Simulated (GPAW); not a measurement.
# Screening of a field by Bi2Te3 quintuple layer monolayer, part 2 of 3

Aim: the dipole that a field along the normal induces in Bi2Te3 quintuple layer monolayer.

GPAW 26.7.0; GPAW, PAW setups; layer in a repeated cell with vacuum, relaxation of atoms and in-plane cell (the session's first sound run).

So far, upper work function (eV): step 3 (the slab's potential) 4.91.

## Step 5: In a field

File run.py:

```python
import json
import numpy as np
from ase import Atoms
from gpaw import GPAW, PW
from gpaw.external import ConstantElectricField

slab = Atoms(
    ['Te', 'Bi', 'Te', 'Bi', 'Te'],
    positions=[
        [-0.00000, 2.55298, 9.00000],
        [2.21094, 1.27649, 10.71829],
        [0.00000, -0.00000, 12.78066],
        [-0.00000, 2.55298, 14.84303],
        [2.21094, 1.27649, 16.56132]],
    cell=[[4.42188, -0.0, 0.0], [-2.21094, 3.82946, 0.0], [0.0, 0.0, 25.5613]],
    pbc=[True, True, False])

slab.calc = GPAW(mode=PW(400), xc='PBE', kpts={'size': (9, 9, 1), 'gamma': True},
                 occupations={'name': 'fermi-dirac', 'width': 0.05}, nbands='160%',
                 convergence={'density': 1e-05}, maxiter=200,
                 poissonsolver={'dipolelayer': 'xy'},
                 external=ConstantElectricField(-0.1, [0, 0, 1]),
                 symmetry={'tolerance': 1e-3}, txt='slab.txt')
result = {}
energy = slab.get_potential_energy()
fermi = slab.calc.get_fermi_level()
v = slab.calc.get_electrostatic_potential().mean((0, 1)) - fermi
n = slab.calc.get_pseudo_density().mean((0, 1))
L = slab.cell[2, 2]
z = np.arange(len(v)) * L / len(v)
low, high = slab.positions[:, 2].min(), slab.positions[:, 2].max()
below, above = np.interp([low - 6.8, high + 6.8], z, v)
slopes = [np.interp(x, z, np.gradient(v, z)) for x in (low - 6.8, high + 6.8)]
eps = np.array([[slab.calc.get_eigenvalues(k, s) for k in range(len(slab.calc.get_ibz_k_points()))]
                for s in range(slab.calc.get_number_of_spins())]) - fermi
top, bottom = eps[eps < 0].max(), eps[eps > 0].min()
dipole = slab.get_dipole_moment()[2]
print(f'energy {energy:.4f} eV, Fermi level {fermi:.4f} eV, dipole {dipole:.5f} e A')
print(f'potential 6.8 A off the faces, from the Fermi level: lower {below:.4f} eV, upper {above:.4f} eV')
print(f'slope of the potential there: lower {slopes[0]:.5f}, upper {slopes[1]:.5f} eV/A')
print(f'nearest levels on the mesh: {top:.4f} and {bottom:.4f} eV')
print('magnetic moment', round(slab.get_magnetic_moment(), 3))
result.update(energy=energy, fermi=fermi, dipole=dipole, below=below, above=above, slopes=slopes, edges=[top, bottom],
              z=z.tolist(), v=v.tolist(), n=n.tolist(), positions=slab.positions.tolist(),
              forces=slab.get_forces(apply_constraint=False).tolist(), moments=slab.get_magnetic_moments().tolist())
json.dump(result, open('result.json', 'w'))
```

Run with:

```bash
> OMP_NUM_THREADS=1 OPENBLAS_NUM_THREADS=1 python run.py
```

It took 4.6 min on 1 thread of Arm Neoverse V2, shared host; peak memory 0.52 GiB.

Numbers from this step:

- dipole along the normal: -0.09287 e·Å
- levels nearest the Fermi level on the mesh: -0.5291, 0.4003 eV from the Fermi level
- potential below the slab, the applied field's own ramp left out: 4.413 eV from the Fermi level
- potential above the slab, the applied field's own ramp left out: 5.406 eV from the Fermi level

Table of electrostatic potential energy of an electron (without an applied field's), less the Fermi level, planar mean by z:

```
z (Å)  electrostatic potential energy of an electron (without an applied field's), less the Fermi level, planar mean (eV)
  0.0                                                                                                                4.91
  0.5                                                                                                                4.41
  1.0                                                                                                                4.41
  1.5                                                                                                                4.41
  2.0                                                                                                                4.41
  2.5                                                                                                                4.41
  3.0                                                                                                                4.41
  3.5                                                                                                                4.41
  4.0                                                                                                                4.41
  4.5                                                                                                                4.41
  5.0                                                                                                                4.41
  5.5                                                                                                                4.41
  6.0                                                                                                                4.40
  6.5                                                                                                                4.38
  7.0                                                                                                                4.26
  7.5                                                                                                                3.76
  8.0                                                                                                                1.85
  8.5                                                                                                               -4.56
  9.0                                                                                                               -12.2
  9.5                                                                                                               -6.30
 10.0                                                                                                               -4.32
 10.5                                                                                                               -11.3
 11.0                                                                                                               -10.0
 11.5                                                                                                               -2.03
 12.0                                                                                                               -1.44
 12.5                                                                                                               -8.74
 13.0                                                                                                               -9.74
 13.5                                                                                                               -1.80
 14.0                                                                                                               -1.31
 14.5                                                                                                               -8.59
 15.0                                                                                                               -11.6
 15.5                                                                                                               -4.35
 16.0                                                                                                               -4.85
 16.5                                                                                                               -11.5
 17.0                                                                                                               -4.95
 17.5                                                                                                                2.27
 18.0                                                                                                                4.60
 18.5                                                                                                                5.20
 19.0                                                                                                                5.35
 19.5                                                                                                                5.39
 20.0                                                                                                                5.40
 20.5                                                                                                                5.41
 21.0                                                                                                                5.41
 21.5                                                                                                                5.41
 22.0                                                                                                                5.41
 22.5                                                                                                                5.41
 23.0                                                                                                                5.41
 23.5                                                                                                                5.41
 24.0                                                                                                                5.41
 24.5                                                                                                                5.41
 25.0                                                                                                                5.41
```

The dipole is now -0.0929 e Å, against -6.5e-4 in the run without a field.

## Step 6: Field on

Changes to run.py since step 5:

```diff
@@ -21,3 +21,3 @@
                  poissonsolver={'dipolelayer': 'xy'},
-                 external=ConstantElectricField(-0.1, [0, 0, 1]),
+                 external=ConstantElectricField(-0.05, [0, 0, 1]),
                  symmetry={'tolerance': 1e-3}, txt='slab.txt')
```

The job ended after 4.2 min (1 thread; peak memory 0.52 GiB).

Electrostatic potential energy of an electron (without an applied field's), less the Fermi level, planar mean against z:

```
z (Å)  electrostatic potential energy of an electron (without an applied field's), less the Fermi level, planar mean (eV)
  0.0                                                                                                                4.91
  0.5                                                                                                                4.66
  1.0                                                                                                                4.66
  1.5                                                                                                                4.66
  2.0                                                                                                                4.66
  2.5                                                                                                                4.66
  3.0                                                                                                                4.66
  3.5                                                                                                                4.66
  4.0                                                                                                                4.66
  4.5                                                                                                                4.66
  5.0                                                                                                                4.66
  5.5                                                                                                                4.66
  6.0                                                                                                                4.65
  6.5                                                                                                                4.62
  7.0                                                                                                                4.50
  7.5                                                                                                                4.00
  8.0                                                                                                                2.07
  8.5                                                                                                               -4.35
  9.0                                                                                                               -12.0
  9.5                                                                                                               -6.14
 10.0                                                                                                               -4.18
 10.5                                                                                                               -11.2
 11.0                                                                                                               -9.93
 11.5                                                                                                               -1.97
 12.0                                                                                                               -1.40
 12.5                                                                                                               -8.73
 13.0                                                                                                               -9.75
 13.5                                                                                                               -1.84
 14.0                                                                                                               -1.37
 14.5                                                                                                               -8.67
 15.0                                                                                                               -11.7
 15.5                                                                                                               -4.48
 16.0                                                                                                               -5.01
 16.5                                                                                                               -11.6
 17.0                                                                                                               -5.15
 17.5                                                                                                                2.05
 18.0                                                                                                                4.36
 18.5                                                                                                                4.96
 19.0                                                                                                                5.11
 19.5                                                                                                                5.14
 20.0                                                                                                                5.15
 20.5                                                                                                                5.16
 21.0                                                                                                                5.16
 21.5                                                                                                                5.16
 22.0                                                                                                                5.16
 22.5                                                                                                                5.16
 23.0                                                                                                                5.16
 23.5                                                                                                                5.16
 24.0                                                                                                                5.16
 24.5                                                                                                                5.16
 25.0                                                                                                                5.16
```

## Step 7: Field on

Changes to run.py since step 6:

```diff
@@ -21,3 +21,3 @@
                  poissonsolver={'dipolelayer': 'xy'},
-                 external=ConstantElectricField(-0.05, [0, 0, 1]),
+                 external=ConstantElectricField(0.05, [0, 0, 1]),
                  symmetry={'tolerance': 1e-3}, txt='slab.txt')
```

The job ended after 4.1 min (1 thread; peak memory 0.52 GiB).

[end of part 2 of 3]

[Logs are printed without paths, hosts, clocks, repeated set-up lines and the standing remarks that a program may print on its own settings, such as how far it seeks lower states.]

[Hosts, paths, dates, database ids (printed as entryN), source tags and the programs' standing remarks are cut or masked in the printed files.]
